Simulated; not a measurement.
# Dielectric response of SrTe (110) films, part 3 of 4

Aim: the electronic and static ε of rocksalt SrTe (110) from films of several thicknesses in a field.

Plane-wave DFT, PBEsol, built-in PAW.

So far, equivalent conductor thickness p/(ε₀AE) (Å): step 5 (response with the atoms held, 10 atoms, units 5) 10.7; step 8 (ions relaxed) 12.1.

### Step 9. Relaxing the slab, 16 atoms, units 8

This step: plane-wave DFT, PBEsol, built-in PAW.

System of this step: SrTe (110), 8 units. The cell holds 16 atoms: 8 Sr and 8 Te. Cell: a = 4.709 Å, b = 6.660 Å, c = 34.483 Å, α = 90.0°, β = 90.0°, γ = 90.0°. It derives from SrTe (rocksalt SrTe). Vacuum lies along c.

The next thickness, treated alike, so that differences show the interior and the faces cancel.

File input.yaml:

```yaml
crystal:
  lattice:
    - [4.70933116, 0.0, 0.0]
    - [0.0, 6.66, 0.0]
    - [0.0, 0.0, 34.4826590695]
  atoms:
    - { symbol: Sr, position: [0.5, 0.5, 0.2610007535] }
    - { symbol: Te, position: [0.5, 0.0, 0.2610007535] }
    - { symbol: Sr, position: [0.0, 0.0, 0.3292862525] }
    - { symbol: Te, position: [0.0, 0.5, 0.3292862525] }
    - { symbol: Sr, position: [0.5, 0.5, 0.3975717515] }
    - { symbol: Te, position: [0.5, 0.0, 0.3975717515] }
    - { symbol: Sr, position: [0.0, 0.0, 0.4658572505] }
    - { symbol: Te, position: [0.0, 0.5, 0.4658572505] }
    - { symbol: Sr, position: [0.5, 0.5, 0.5341427495] }
    - { symbol: Te, position: [0.5, 0.0, 0.5341427495] }
    - { symbol: Sr, position: [0.0, 0.0, 0.6024282485] }
    - { symbol: Te, position: [0.0, 0.5, 0.6024282485] }
    - { symbol: Sr, position: [0.5, 0.5, 0.6707137475] }
    - { symbol: Te, position: [0.5, 0.0, 0.6707137475] }
    - { symbol: Sr, position: [0.0, 0.0, 0.7389992465] }
    - { symbol: Te, position: [0.0, 0.5, 0.7389992465] }
kpoints:
  mp_grid: { grid: [6, 4, 1] }
hamiltonian:
  xc: pbesol
scf:
  occupations: { method: fixed }
  convergence: { dr2_threshold: 1.0e-09 }
efield:
  axis: 3
  dipole_correction: true
  ramp_position: 0.97
  ramp_width: 0.06
relax:
  f_tol: 0.003
  max_steps: 100
output:
  eigenvalues: true
  write_potential: true
  write_density: true
  volumetric_format: npy
  elf: true
```

On the command line:

```bash
dft run input.yaml --threads 4 --pin off --max-ram 12288MiB --backend cpu --events-out ev --progress --plain --runs-dir out
```

Numbers of over 12 decimals in the logs are rounded to 6 here.

The log of the run:

```text
[...]
Crystal: 16 atoms, lattice volume = 1081.519 Å³
Basis set: ecut = 420 eV, 21155 PW (Γ), exchange–correlation on 64×90×480 points (8 copies of the dense FFT grid, shifted against one another)
Bands: 125, of which v1, the nominal top of the filled ones, is band 104 counted from 1 (103 counted from 0)
Symmetry: 4 space group operations
k-points: 12 of 24
[...]
- { symbol: Sr, position: [0.5, 0.5, 0.534959] }
    - { symbol: Te, position: [0.5, 0.0, 0.533053] }
    - { symbol: Sr, position: [0.0, 0.0, 0.599169] }
    - { symbol: Te, position: [0.0, 0.5, 0.601802] }
    - { symbol: Sr, position: [0.5, 0.5, 0.672042] }
    - { symbol: Te, position: [0.5, 0.0, 0.667599] }
    - { symbol: Sr, position: [0.0, 0.0, 0.729611] }
    - { symbol: Te, position: [0.0, 0.5, 0.737288] }
[key lines of the parts left out:]
SCF converged after 6 iterations
Free energy (F): -83175.166872 eV
Fermi energy:    1.898964 eV
Dipole field:    D = 0.000000 V/Å  (p = 0.000000 e·Å, saw-weighted, corrected)
Work function:   Φ+ = 4.1988 eV   Φ− = 4.1988 eV
```

Wall time 6.2 min (4 threads of Arm Neoverse V1, shared host); peak memory 3.2 GiB.

Relaxation path:

```
step  energy less that of the first step (eV)  largest force component (eV/Å)
   1                                   0.0000                          0.7421
   2                                  -0.2032                          0.1184
   3                                  -0.2322                          0.0285
   4                                  -0.2327                          0.0087
   5                                  -0.2327                          0.0010
```

The run keeps the 4 symmetry operations that it works with, so distortions that break them were not tested.

The atoms that moved most (Å):

| atom | dx | dy | dz | length |
| --- | --- | --- | --- | --- |
| Sr15 | 0.000 | 0.000 | -0.324 | 0.324 |
| Sr1 | 0.000 | 0.000 | 0.324 | 0.324 |
| Sr5 | 0.000 | 0.000 | 0.112 | 0.112 |
| Sr11 | 0.000 | 0.000 | -0.112 | 0.112 |
| Te4 | 0.000 | 0.000 | 0.107 | 0.107 |
| Te14 | 0.000 | 0.000 | -0.107 | 0.107 |
| Te16 | 0.000 | 0.000 | -0.059 | 0.059 |
| Te2 | 0.000 | 0.000 | 0.059 | 0.059 |

Final coordinates:

```cif
data_structure
_symmetry_space_group_name_H-M 'P 1'
_symmetry_Int_Tables_number 1
_cell_length_a 4.7093
_cell_length_b 6.6600
_cell_length_c 34.4827
_cell_angle_alpha 90.000
_cell_angle_beta 90.000
_cell_angle_gamma 90.000
_cell_volume 1081.52
loop_
_atom_site_label
_atom_site_type_symbol
_atom_site_fract_x
_atom_site_fract_y
_atom_site_fract_z
_atom_site_occupancy
Sr1 Sr 0.50000 0.50000 0.27039 1
Te2 Te 0.50000 0.00000 0.26271 1
Sr3 Sr 0.00000 0.00000 0.32796 1
Te4 Te 0.00000 0.50000 0.33240 1
Sr5 Sr 0.50000 0.50000 0.40083 1
Te6 Te 0.50000 0.00000 0.39820 1
Sr7 Sr 0.00000 0.00000 0.46504 1
Te8 Te 0.00000 0.50000 0.46695 1
Sr9 Sr 0.50000 0.50000 0.53496 1
Te10 Te 0.50000 0.00000 0.53305 1
Sr11 Sr 0.00000 0.00000 0.59917 1
Te12 Te 0.00000 0.50000 0.60180 1
Sr13 Sr 0.50000 0.50000 0.67204 1
Te14 Te 0.50000 0.00000 0.66760 1
Sr15 Sr 0.00000 0.00000 0.72961 1
Te16 Te 0.00000 0.50000 0.73729 1
```

The relaxation took 5 steps and lowered the energy by 0.23 eV; the largest force on the free atoms ends at 9.6e-4 eV/Å.

The gap is 1.42 eV, with the valence edge 4.20 eV and the conduction edge 2.78 eV under the upper vacuum level.

### Step 10. Atoms held, 16 atoms, units 8, field 0.1 V/Å

File input.yaml:

```yaml
crystal:
  lattice:
    - [4.70933116, 0.0, 0.0]
    - [0.0, 6.66, 0.0]
    - [0.0, 0.0, 34.4826590695]
  atoms:
    - { symbol: Sr, position: [0.5, 0.5, 0.2703886496] }
    - { symbol: Te, position: [0.5, 0.0, 0.2627124508] }
    - { symbol: Sr, position: [0.0, 0.0, 0.3279575793] }
    - { symbol: Te, position: [0.0, 0.5, 0.3324010182] }
    - { symbol: Sr, position: [0.5, 0.5, 0.4008314071] }
    - { symbol: Te, position: [0.5, 0.0, 0.3981984564] }
    - { symbol: Sr, position: [0.0, 0.0, 0.4650408702] }
    - { symbol: Te, position: [0.0, 0.5, 0.4669469582] }
    - { symbol: Sr, position: [0.5, 0.5, 0.5349591291] }
    - { symbol: Te, position: [0.5, 0.0, 0.533053043] }
    - { symbol: Sr, position: [0.0, 0.0, 0.5991685937] }
    - { symbol: Te, position: [0.0, 0.5, 0.6018015444] }
    - { symbol: Sr, position: [0.5, 0.5, 0.6720424166] }
    - { symbol: Te, position: [0.5, 0.0, 0.6675989846] }
    - { symbol: Sr, position: [0.0, 0.0, 0.7296113498] }
    - { symbol: Te, position: [0.0, 0.5, 0.7372875491] }
kpoints:
  mp_grid: { grid: [6, 4, 1] }
hamiltonian:
  xc: pbesol
scf:
  occupations: { method: fixed }
  convergence: { dr2_threshold: 1.0e-10 }
efield:
  axis: 3
  dipole_correction: true
  ramp_position: 0.97
  ramp_width: 0.06
  amplitude: 0.1
output:
  write_potential: true
  write_density: true
  volumetric_format: npy
```

The log of the run:

```text
[...]
Crystal: 16 atoms, lattice volume = 1081.519 Å³
Basis set: ecut = 420 eV, 21155 PW (Γ)
Bands: 125, of which v1, the nominal top of the filled ones, is band 104 counted from 1 (103 counted from 0)
Symmetry: 4 space group operations
k-points: 12 of 24
[...]
k-point 0: bands = [... 100 lower, 1.4992, 1.5080, 1.7629, 2.0078, 3.3534, 3.7330, 3.8770, 4.0843, ... 17 higher]
  k-point 1: bands = [... 100 lower, 1.2724, 1.4646, 1.6749, 1.9228, 3.4864, 3.9076, 4.0229, 4.3290, ... 17 higher]
  k-point 2: bands = [... 100 lower, 1.2012, 1.4190, 1.5991, 1.8495, 3.7430, 3.8664, 4.1630, 4.4517, ... 17 higher]
  k-point 11: bands = [... 100 lower, 0.6848, 0.9291, 1.0911, 1.3558, 4.2792, 4.5787, 5.1265, 5.2188, ... 17 higher]
[key lines of the parts left out:]
SCF converged after 14 iterations
Free energy (F): -83175.181355 eV
Fermi energy:    2.007782 eV
Dipole field:    D = 0.048087 V/Å  (p = 0.287407 e·Å, saw-weighted, corrected)
```

Wall time 1.8 min (4 threads); peak memory 3.4 GiB.

The dipole is 0.287 e·Å, and the gap on the mesh 1.293 eV.

### Step 11. Single point, 16 atoms, units 8, field -0.1 V/Å

Edit input.yaml of step 10 so:

```diff
@@ -34,3 +34,3 @@
   ramp_width: 0.06
-  amplitude: 0.1
+  amplitude: -0.1
 output:
```

The log of the run:

```text
[...]
Crystal: 16 atoms, lattice volume = 1081.519 Å³
Basis set: ecut = 420 eV, 21155 PW (Γ)
Bands: 125, of which v1, the nominal top of the filled ones, is band 104 counted from 1 (103 counted from 0)
Symmetry: 4 space group operations
k-points: 12 of 24
[...]
k-point 0: bands = [... 100 lower, 1.4992, 1.5080, 1.7628, 2.0078, 3.3534, 3.7330, 3.8770, 4.0843, ... 17 higher]
  k-point 1: bands = [... 100 lower, 1.2724, 1.4646, 1.6749, 1.9228, 3.4864, 3.9076, 4.0228, 4.3290, ... 17 higher]
  k-point 2: bands = [... 100 lower, 1.2012, 1.4190, 1.5991, 1.8495, 3.7430, 3.8664, 4.1630, 4.4517, ... 17 higher]
  k-point 11: bands = [... 100 lower, 0.6848, 0.9291, 1.0911, 1.3558, 4.2792, 4.5787, 5.1265, 5.2188, ... 17 higher]
[key lines of the parts left out:]
SCF converged after 14 iterations
Free energy (F): -83175.181355 eV
Fermi energy:    2.007788 eV
Dipole field:    D = -0.048086 V/Å  (p = -0.287404 e·Å, saw-weighted, corrected)
```

Elapsed: 1.8 min, on 4 threads; peak memory 3.4 GiB.

The dipole is -0.287 e·Å, and the gap on the mesh 1.293 eV.

### Step 12. Response with the atoms held, 16 atoms, units 8

This step: plane-wave DFT, PBEsol, built-in PAW; response to a field along the normal, atoms held.

Local field over the applied field, running mean. From the potentials at -0.1 and 0.1 V/Å; running mean over 2.355 Å, taken twice. The local field over applied field by z:

z (Å), local field over applied field and a bar from the least value:
```
      4.5      0.991 ##############################
      5.0      0.978 ##############################
      5.5      0.952 #############################
      6.0      0.903 ###########################
      6.5      0.824 ########################
      7.0      0.715 ####################
      7.5      0.583 ################
      8.0      0.443 ###########
      8.5      0.316 ######
      9.0      0.218 ###
      9.5      0.156 #
     10.0      0.129 
     10.5      0.129 
     11.0      0.142 
     11.5      0.157 #
     12.0      0.167 #
     12.5      0.171 #
     13.0      0.168 #
     13.5      0.163 #
     14.0      0.158 #
     14.5      0.155 #
     15.0      0.154 #
     15.5      0.156 #
     16.0      0.159 #
     16.5      0.162 #
     17.0      0.163 #
     17.5      0.163 #
     18.0      0.162 #
     18.5      0.159 #
     19.0      0.156 #
     19.5      0.154 #
     20.0      0.155 #
     20.5      0.158 #
     21.0      0.163 #
     21.5      0.168 #
     22.0      0.171 #
     22.5      0.167 #
     23.0      0.156 #
     23.5      0.142 
     24.0      0.129 
     24.5      0.130 
     25.0      0.157 #
     25.5      0.220 ###
     26.0      0.319 #######
     26.5      0.448 ###########
     27.0      0.588 ################
     27.5      0.719 #####################
     28.0      0.827 ########################
     28.5      0.905 ###########################
     29.0      0.953 #############################
     29.5      0.979 ##############################
     30.0      0.991 ##############################
```

The induced dipole is that of a conductor 16.58 Å thick.

### Step 13. Relaxation, 24 atoms, units 12

This step: plane-wave DFT, PBEsol, built-in PAW.

System of this step: SrTe (110), 12 units. The cell holds 24 atoms: 12 Sr and 12 Te. Its edges and angles: a = 4.709 Å, b = 6.660 Å, c = 43.901 Å, α = 90.0°, β = 90.0°, γ = 90.0°. It derives from SrTe (rocksalt SrTe). Vacuum lies along c.

The next thickness, treated alike, so that differences show the interior and the faces cancel.

File input.yaml:

```yaml
crystal:
  lattice:
    - [4.70933116, 0.0, 0.0]
    - [0.0, 6.66, 0.0]
    - [0.0, 0.0, 43.9013213949]
  atoms:
    - { symbol: Sr, position: [0.5, 0.5, 0.2050052188] }
    - { symbol: Te, position: [0.5, 0.0, 0.2050052188] }
    - { symbol: Sr, position: [0.0, 0.0, 0.2586406336] }
    - { symbol: Te, position: [0.0, 0.5, 0.2586406336] }
    - { symbol: Sr, position: [0.5, 0.5, 0.3122760484] }
    - { symbol: Te, position: [0.5, 0.0, 0.3122760484] }
    - { symbol: Sr, position: [0.0, 0.0, 0.3659114631] }
    - { symbol: Te, position: [0.0, 0.5, 0.3659114631] }
    - { symbol: Sr, position: [0.5, 0.5, 0.4195468779] }
    - { symbol: Te, position: [0.5, 0.0, 0.4195468779] }
    - { symbol: Sr, position: [0.0, 0.0, 0.4731822926] }
    - { symbol: Te, position: [0.0, 0.5, 0.4731822926] }
    - { symbol: Sr, position: [0.5, 0.5, 0.5268177074] }
    - { symbol: Te, position: [0.5, 0.0, 0.5268177074] }
    - { symbol: Sr, position: [0.0, 0.0, 0.5804531221] }
    - { symbol: Te, position: [0.0, 0.5, 0.5804531221] }
    - { symbol: Sr, position: [0.5, 0.5, 0.6340885369] }
    - { symbol: Te, position: [0.5, 0.0, 0.6340885369] }
    - { symbol: Sr, position: [0.0, 0.0, 0.6877239516] }
    - { symbol: Te, position: [0.0, 0.5, 0.6877239516] }
    - { symbol: Sr, position: [0.5, 0.5, 0.7413593664] }
    - { symbol: Te, position: [0.5, 0.0, 0.7413593664] }
    - { symbol: Sr, position: [0.0, 0.0, 0.7949947812] }
    - { symbol: Te, position: [0.0, 0.5, 0.7949947812] }
kpoints:
  mp_grid: { grid: [6, 4, 1] }
hamiltonian:
  xc: pbesol
scf:
  occupations: { method: fixed }
  convergence: { dr2_threshold: 1.0e-09 }
efield:
  axis: 3
  dipole_correction: true
  ramp_position: 0.97
  ramp_width: 0.06
relax:
  f_tol: 0.003
  max_steps: 100
output:
  eigenvalues: true
  dos: { projected: true, e_range: [-7, 7] }
  write_potential: true
  write_density: true
  volumetric_format: npy
checkpoint:
  write: rel12.run
  compress: false
  write_wavefunctions: false
```

The log of the run:

```text
[...]
Crystal: 24 atoms, lattice volume = 1376.927 Å³
Basis set: ecut = 420 eV, 26927 PW (Γ), exchange–correlation on 64×90×600 points (8 copies of the dense FFT grid, shifted against one another)
Bands: 188, of which v1, the nominal top of the filled ones, is band 156 counted from 1 (155 counted from 0)
Symmetry: 4 space group operations
k-points: 12 of 24
[...]
- { symbol: Sr, position: [0.5, 0.5, 0.632969] }
    - { symbol: Te, position: [0.5, 0.0, 0.631948] }
    - { symbol: Sr, position: [0.0, 0.0, 0.683878] }
    - { symbol: Te, position: [0.0, 0.5, 0.685674] }
    - { symbol: Sr, position: [0.5, 0.5, 0.740858] }
    - { symbol: Te, position: [0.5, 0.0, 0.737531] }
    - { symbol: Sr, position: [0.0, 0.0, 0.786233] }
    - { symbol: Te, position: [0.0, 0.5, 0.792155] }
[key lines of the parts left out:]
SCF converged after 7 iterations
Free energy (F): -124764.000431 eV
Fermi energy:    2.973109 eV
Dipole field:    D = -0.000000 V/Å  (p = -0.000002 e·Å, saw-weighted, corrected)
Work function:   Φ+ = 4.2000 eV   Φ− = 4.2000 eV
```

Elapsed: 14 min, on 4 threads; peak memory 5.5 GiB.

Relaxation path:

```csv
step,energy less that of the first step (eV),largest force component (eV/Å)
1,0.0000,0.7417
2,-0.2023,0.1174
3,-0.2387,0.0309
4,-0.2401,0.0107
5,-0.2401,0.0023
```

Forces are held to the 4 operations that the run works with; a distortion that breaks them can't arise in this run.

The atoms that moved most (Å):

```
atom     dx     dy      dz  length
 Sr1  0.000  0.000   0.385   0.385
Sr23  0.000  0.000  -0.385   0.385
 Sr5  0.000  0.000   0.169   0.169
Sr19  0.000  0.000  -0.169   0.169
Te22  0.000  0.000  -0.168   0.168
 Te4  0.000  0.000   0.168   0.168
 Te2  0.000  0.000   0.125   0.125
Te24  0.000  0.000  -0.125   0.125
```

Running mean over 2.355 Å of the planar mean; the ramp of the sawtooth is left out. Electron's electrostatic potential energy less the highest filled level against z:

```csv
z (Å),electron's electrostatic potential energy less the highest filled level (eV)
4,4.20
5,4.20
6,4.16
7,3.75
8,1.39
9,-2.06
10,-3.27
11,-2.92
12,-2.35
13,-2.13
14,-2.48
15,-2.86
16,-2.53
17,-2.45
18,-2.48
19,-2.55
20,-2.62
21,-2.49
22,-2.49
23,-2.49
24,-2.64
25,-2.53
26,-2.48
27,-2.46
28,-2.54
29,-2.85
30,-2.46
31,-2.06
32,-2.40
33,-3.06
34,-3.11
35,-1.90
36,1.75
37,3.84
38,4.17
39,4.20
40,4.20
```

The relaxation took 5 steps and lowered the energy by 0.24 eV; the largest force on the free atoms ends at 0.0023 eV/Å.

The gap is 1.35 eV, with the valence edge 4.20 eV and the conduction edge 2.85 eV under the upper vacuum level.

### Step 14. Single point, 24 atoms, units 12, field 0.1 V/Å

File input.yaml:

```yaml
crystal:
  lattice:
    - [4.70933116, 0.0, 0.0]
    - [0.0, 6.66, 0.0]
    - [0.0, 0.0, 43.9013213949]
  atoms:
    - { symbol: Sr, position: [0.5, 0.5, 0.2137668869] }
    - { symbol: Te, position: [0.5, 0.0, 0.2078449814] }
    - { symbol: Sr, position: [0.0, 0.0, 0.2591419271] }
    - { symbol: Te, position: [0.0, 0.5, 0.2624691855] }
    - { symbol: Sr, position: [0.5, 0.5, 0.3161215681] }
    - { symbol: Te, position: [0.5, 0.0, 0.314325763] }
    - { symbol: Sr, position: [0.0, 0.0, 0.367031399] }
    - { symbol: Te, position: [0.0, 0.5, 0.3680518382] }
    - { symbol: Sr, position: [0.5, 0.5, 0.4210262841] }
    - { symbol: Te, position: [0.5, 0.0, 0.4204041904] }
    - { symbol: Sr, position: [0.0, 0.0, 0.4732515024] }
    - { symbol: Te, position: [0.0, 0.5, 0.4737290918] }
    - { symbol: Sr, position: [0.5, 0.5, 0.5267485012] }
    - { symbol: Te, position: [0.5, 0.0, 0.5262709068] }
    - { symbol: Sr, position: [0.0, 0.0, 0.5789737192] }
    - { symbol: Te, position: [0.0, 0.5, 0.5795958082] }
    - { symbol: Sr, position: [0.5, 0.5, 0.6329686026] }
    - { symbol: Te, position: [0.5, 0.0, 0.6319481576] }
    - { symbol: Sr, position: [0.0, 0.0, 0.6838784326] }
    - { symbol: Te, position: [0.0, 0.5, 0.6856742301] }
    - { symbol: Sr, position: [0.5, 0.5, 0.7408580773] }
    - { symbol: Te, position: [0.5, 0.0, 0.7375308107] }
    - { symbol: Sr, position: [0.0, 0.0, 0.7862331162] }
    - { symbol: Te, position: [0.0, 0.5, 0.7921550195] }
kpoints:
  mp_grid: { grid: [6, 4, 1] }
hamiltonian:
  xc: pbesol
scf:
  occupations: { method: fixed }
  convergence: { dr2_threshold: 1.0e-10 }
efield:
  axis: 3
  dipole_correction: true
  ramp_position: 0.97
  ramp_width: 0.06
  amplitude: 0.1
output:
  write_potential: true
  write_density: true
  volumetric_format: npy
```

The log of the run:

```text
[...]
Crystal: 24 atoms, lattice volume = 1376.927 Å³
Basis set: ecut = 420 eV, 26927 PW (Γ)
Bands: 188, of which v1, the nominal top of the filled ones, is band 156 counted from 1 (155 counted from 0)
Symmetry: 4 space group operations
k-points: 12 of 24
[...]
k-point 0: bands = [... 152 lower, 2.6691, 2.6869, 2.7752, 3.1676, 4.3166, 4.6462, 4.7627, 5.0798, ... 28 higher]
  k-point 1: bands = [... 152 lower, 2.3687, 2.6347, 2.6846, 3.0825, 4.4578, 4.7660, 4.9973, 5.1718, ... 28 higher]
  k-point 2: bands = [... 152 lower, 2.2349, 2.5850, 2.6079, 3.0088, 4.7067, 4.9210, 5.1515, 5.2068, ... 28 higher]
  k-point 11: bands = [... 152 lower, 1.8180, 2.0866, 2.0966, 2.5120, 5.2852, 5.7361, 6.1314, 6.2200, ... 28 higher]
[key lines of the parts left out:]
SCF converged after 14 iterations
Free energy (F): -124764.021684 eV
Fermi energy:    3.167642 eV
Dipole field:    D = 0.055500 V/Å  (p = 0.422319 e·Å, saw-weighted, corrected)
```

Run time: 4.1 min. Hardware: 4 threads; peak memory 6 GiB.

The dipole is 0.422 e·Å, and the gap on the mesh 1.115 eV.

### Step 15. Atoms held, 24 atoms, units 12, field -0.1 V/Å

Edit input.yaml of step 14 so:

```diff
@@ -42,3 +42,3 @@
   ramp_width: 0.06
-  amplitude: 0.1
+  amplitude: -0.1
 output:
```

The log of the run:

```text
[...]
Crystal: 24 atoms, lattice volume = 1376.927 Å³
Basis set: ecut = 420 eV, 26927 PW (Γ)
Bands: 188, of which v1, the nominal top of the filled ones, is band 156 counted from 1 (155 counted from 0)
Symmetry: 4 space group operations
k-points: 12 of 24
[...]
k-point 0: bands = [... 152 lower, 2.6691, 2.6869, 2.7752, 3.1677, 4.3166, 4.6462, 4.7627, 5.0798, ... 28 higher]
  k-point 1: bands = [... 152 lower, 2.3687, 2.6347, 2.6846, 3.0825, 4.4578, 4.7660, 4.9973, 5.1718, ... 28 higher]
  k-point 2: bands = [... 152 lower, 2.2349, 2.5850, 2.6079, 3.0088, 4.7067, 4.9210, 5.1515, 5.2068, ... 28 higher]
  k-point 11: bands = [... 152 lower, 1.8181, 2.0866, 2.0966, 2.5120, 5.2852, 5.7361, 6.1314, 6.2200, ... 28 higher]
[key lines of the parts left out:]
SCF converged after 14 iterations
Free energy (F): -124764.021684 eV
Fermi energy:    3.167653 eV
Dipole field:    D = -0.055500 V/Å  (p = -0.422321 e·Å, saw-weighted, corrected)
```

The job ended after 4.1 min (4 threads; peak memory 6 GiB).

The dipole is -0.422 e·Å, and the gap on the mesh 1.115 eV.

[end of part 3 of 4]

[Logs are printed without paths, hosts, clocks, repeated set-up lines and the standing remarks that a program may print on its own settings, such as how far it seeks lower states.]

[Hosts, paths, dates, database ids (printed as entryN), source tags and the programs' standing remarks are cut or masked in the printed files.]

[Maps of the electrostatic potential energy from the program leave out the sawtooth potential of an applied field or a dipole correction, so their vacuum need not be flat; planar profiles and work functions include it.]
